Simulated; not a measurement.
# Collinear magnetic orders of 1 ML Cr on Nb(110), 2 substrate layers, part 2 of 2

Aim: find out whether 1 ML Cr on Nb(110), 2 substrate layers carries moments, and which collinear order costs least.

Plane-wave spin-polarised DFT; first run at PBE; each input names its own settings.

So far, largest site moment (μB): step 4 (order 1, typed as ferro +) 2.88.

## (5) Order 2, typed as antiferro q=(1/2,1/2,0) +−

Level of this step: PBE; plane-wave spin-polarised DFT, collinear, PAW, self-consistent single point; PAW set soft_1.

Wavevectors q are in fractions of the reciprocal vectors of the first cell as typed.

Now an order with opposed moments, at the same cutoff and smearing.

The cell is doubled to 6 atoms to hold this order.

input.yaml reads:

```yaml
crystal:
  lattice:
    - [3.3279, -4.706362, 0.0]
    - [3.3279, 0.0, 0.0]
    - [0.0, 0.0, 18.506141]
  atoms:
    - { symbol: Nb, position: [0.0, 0.0, 0.38389335] }
    - { symbol: Nb, position: [0.5, 0.0, 0.38389335] }
    - { symbol: Nb, position: [0.0, 0.5, 0.50553559] }
    - { symbol: Nb, position: [0.5, 0.5, 0.50553559] }
    - { symbol: Cr, position: [0.0, 0.0, 0.61598106], spin: 2.5 }
    - { symbol: Cr, position: [0.5, 0.0, 0.61598106], spin: -2.5 }
magnetization:
  spin_polarized: true
kpoints:
  mp_grid: { grid: [6, 12, 1] }
hamiltonian:
  xc: pbe
  pseudopotentials: { kind: paw, paw: { folder: soft_1 } }
scf:
  occupations: { method: fermi_dirac, width: 0.15 }
  lower_state_search: "off"
checkpoint:
  write: ground.run
  compress: false
  write_wavefunctions: false
  write_every: 100000
output:
  write_density: true
  write_potential: true
  elf: true
  volumetric_format: npy
```

On the command line:

```bash
$ dft run input.yaml --threads 4 --pin off --max-ram 8192MiB --backend cpu --events-out ev --progress --plain --runs-dir out
```

Numbers of over 12 decimals in the logs are rounded to 6 here.

Output:

```text
[...]
Crystal: 6 atoms, lattice volume = 289.849 Å³
Basis set: ecut = 420 eV, 5705 PW (Γ)
Bands: 53, of which v1, the nominal top of the filled ones, is band 40 counted from 1 (39 counted from 0)
Symmetry: 4 space group operations
[...]
k-points: 25 of 72
[...]
Starting moments: Σ|m| = 5 μB on 2 of 6 sites
Starting magnetic order: antiferromagnet; a translation exchanges its spin sublattices: spin-degenerate at every k-point
[...]
SCF iter   1: F=—  HF=-24968.425678 eV  |F-HF|=—  |Δ(HF+E_count)|=         —  Δρ=7.34e-2 (↑7.34e-2 ↓7.34e-2)  dr2=1.58e2  dr2_m=3.76e0  M=0.000 μB ∫|m|=3.204 μB  β_m=0.30  ethr=3.10e-3  ⟨swp⟩=9.0  Hψ=6036  notcnv=0
[...]
SCF iter  21: F=-24959.810370 eV  HF=-24959.810370 eV  |F-HF|=7.13e-10  |Δ(HF+E_count)|=   9.48e-9  Δρ=1.82e-7 (↑1.82e-7 ↓1.82e-7)  dr2=9.08e-10  dr2_m=4.75e-11  M=0.000 μB ∫|m|=7.096 μB  ethr=1.67e-11  ⟨swp⟩=2.3  Hψ=2462  notcnv=0
SCF 1 converged in 21 iterations: F = -24959.810370 eV  dr2 = 9.08e-10
[...]
WARN: The output density's exchange-correlation potential varies sharply where the density is thin. Do not read a vacuum level from v_tot or v_xc, or from such a field of the output density. On a cell that repeats whose density bears no net charge and no dipole along the vacuum's axis use v_es (v_loc + v_h of the components); under efield.dipole_correction with no amplitude use v_es + v_field, which holds any externa [...]
SCF converged after 21 iterations
an eigenvalue changed by more than its tolerance at an iteration that met the thresholds in force, so the SCF went on 2 times, its first undamped step at iteration 17: the last check found none over its tolerance
Magnetization: 0.0000 μB (40.0000 up, 40.0000 down)
Absolute magnetization: 7.1031 μB (∫|ρ↑−ρ↓|, with the PAW one-centre terms)
[...]
Per-site moments (μB) at R_I (Å): [(-0.019032, 1.154728), (0.019032, 1.154728), (-0.203578, 1.087181), (0.203578, 1.087181), (2.877978, 1.087181), (-2.877978, 1.087181)]
Free energy (F): -24959.810370 eV
[...]
Internal energy: -24959.190064 eV  (E = F + TS)
E sigma→0 (E₀):  -24959.500217 eV
Entropy (-TS):   -0.620306 eV (-103.384 meV/atom)
Fermi energy:    3.359967 eV
[...]
--- Band table (eV; the first three rows and the last of 50) ---
  k-point 0 ↑: bands = [... 36 lower, 2.8315, 3.0598, 3.2206, 3.5312, 3.6555, 4.1620, 4.6261, 4.7931, ... 9 higher]
  k-point 1 ↑: bands = [... 36 lower, 2.7566, 3.0225, 3.2508, 3.4592, 3.5591, 4.1201, 4.5607, 4.6799, ... 9 higher]
  k-point 2 ↑: bands = [... 36 lower, 2.6146, 2.8267, 3.1708, 3.2106, 3.6685, 4.0903, 4.1744, 4.4147, ... 9 higher]
  k-point 24 ↓: bands = [... 36 lower, 2.7387, 2.7441, 3.0607, 3.1959, 3.2488, 3.4382, 3.4698, 3.7280, ... 9 higher]
```

Run time: 24 s. Hardware: 4 threads of Arm Neoverse V1, shared host; peak memory 1.1 GiB.

Site moment by atom:

```csv
atom,site moment (μB)
Nb1,-0.02
Nb2,0.02
Nb3,-0.20
Nb4,0.20
Cr5,2.88
Cr6,-2.88
```

The run ends antiferromagnetic, with moments up to 2.88 μB, 66.4 meV an atom below the first run in free energy.

## (6) Order 3, typed as antiferro q=(0,1/2,0) +−

A self-consistent run from these starting moments shows which magnetic state they lead to.

The cell is doubled to 6 atoms to hold this order.

This run holds the same structure in another cell (a 5.764 → 2.882 Å, b 3.328 → 5.764 Å, γ 54.7 → 109.5°).

input.yaml, the sections that differ from step 5:

```yaml
crystal:
  lattice:
    - [1.66395, -2.353181, 0.0]
    - [3.3279, 4.706362, 0.0]
    - [0.0, 0.0, 18.506141]
  atoms:
    - { symbol: Nb, position: [0.0, 0.0, 0.38389335] }
    - { symbol: Nb, position: [0.0, 0.5, 0.38389335] }
    - { symbol: Nb, position: [0.5, 0.25, 0.50553559] }
    - { symbol: Nb, position: [0.5, 0.75, 0.50553559] }
    - { symbol: Cr, position: [0.0, 0.0, 0.61598106], spin: 2.5 }
    - { symbol: Cr, position: [0.0, 0.5, 0.61598106], spin: -2.5 }
kpoints:
  mp_grid: { grid: [12, 6, 1] }
# magnetization, hamiltonian, scf, checkpoint: as in step 5
# output: removed
```

Output:

```text
[...]
Crystal: 6 atoms, lattice volume = 289.849 Å³
Basis set: ecut = 420 eV, 5661 PW (Γ)
Bands: 53, of which v1, the nominal top of the filled ones, is band 40 counted from 1 (39 counted from 0)
Symmetry: 2 space group operations
[...]
k-points: 38 of 72
[...]
Starting moments: Σ|m| = 5 μB on 2 of 6 sites
[...]
Per-site moments (μB) at R_I (Å): [(0.044342, 1.154728), (-0.044342, 1.154728), (1.7588362850475424e-17, 1.087181), (-1.2083308059546583e-16, 1.087181), (2.951418, 1.087181), (-2.951418, 1.087181)]
Free energy (F): -24959.690485 eV
[...]
Internal energy: -24959.102775 eV  (E = F + TS)
E sigma→0 (E₀):  -24959.396630 eV
Entropy (-TS):   -0.587711 eV (-97.952 meV/atom)
Fermi energy:    3.393949 eV
[...]
[key lines of the parts left out:]
SCF converged after 23 iterations
Magnetization: 0.0000 μB (40.0000 up, 40.0000 down)
```

Wall time 25 s (4 threads); peak memory 1 GiB.

Site moment by atom:

```csv
atom,site moment (μB)
Nb1,0.04
Nb2,-0.04
Nb3,0.00
Nb4,0.00
Cr5,2.95
Cr6,-2.95
```

The run ends antiferromagnetic, with moments up to 2.95 μB, 46.5 meV an atom below the first run in free energy.

## (7) Energies of the orders

Lowest of the starts tried; no proof of the ground state. Ranking, by row:

```csv
typed order,final state,order kept,energy over the lowest (meV an atom),energy (meV a magnetic atom),largest moment (μB),net moment (μB a cell),atoms
"antiferro q=(1/2,1/2,0) +-",antiferromagnetic,yes,0,0,2.878,0,6
"antiferro q=(0,1/2,0) +-",antiferromagnetic,yes,19.98,59.94,2.951,0,6
ferro +,ferromagnetic,yes,66.45,199.3,2.877,3.125,3
```

## (8) Against a Heisenberg model

Couplings from a run on the lowest state (constrained moments), the nearest shells, then any above a tenth of the largest J:

```csv
pair,distance (Å),mean J (meV),range within the shell (meV)
Cr–Cr,2.88,-22.5,0
Cr–Cr,3.33,-9.80,0
Cr–Cr,4.71,-7.60,0
Cr–Cr,5.52,-0.667,0
Cr–Cr,5.76,-0.290,0
Cr–Cr,6.66,0.976,0
Cr–Cr,7.25,-0.0569,0
```

With E = −Σ J e·e over ordered pairs, summed pair by pair out to 8.15 Å, the orders cost (meV a magnetic atom):

```csv
typed order,self-consistent,from the couplings
"antiferro q=(1/2,1/2,0) +-",0.0,0.0
"antiferro q=(0,1/2,0) +-",59.9,26.2
ferro +,199.3,185.5
```

## (9) Summary of results

```json
{
 "lowest state found": "antiferromagnetic (typed antiferro q=(1/2,1/2,0) +−)",
 "largest site moment in that state": "2.88 μB",
 "net moment a cell in that state": "0 μB",
 "next state": "antiferromagnetic, 59.9 meV a magnetic atom higher"
}
```

In words: Of the runs that finished, the antiferromagnetic state from the start «antiferro q=(1/2,1/2,0) +−» lies lowest, with moments up to 2.88 μB, 60 meV a magnetic atom below the next, another antiferromagnetic state. The moments on Cr change by no more than 3 % between the orders, so they keep their size. The couplings rank the orders as the self-consistent runs do; the largest miss is 33.8 meV, on an order at 59.9 meV.

**Limits.** Only free energies at a smearing of 0.15 eV are compared; with states at the Fermi level the differences shift at zero width. Only 3 distinct collinear end states were compared; further patterns, canted and longer-period orders are not in the ranking. The program's own search for lower states was off in the run that this rests on.

[Logs and program files are shortened in this print: banners, set-up blocks, solver, clock and traceback lines can be left out without a mark of their own.]

[Logs are printed without paths, hosts, clocks, repeated set-up lines and the standing remarks that a program may print on its own settings, such as how far it seeks lower states.]

[Hosts, paths, dates, database ids (printed as entryN), source tags and the programs' standing remarks are cut or masked in the printed files.]

[Where a cell is said to come from a database of computed structures, the database is the Materials Project.]
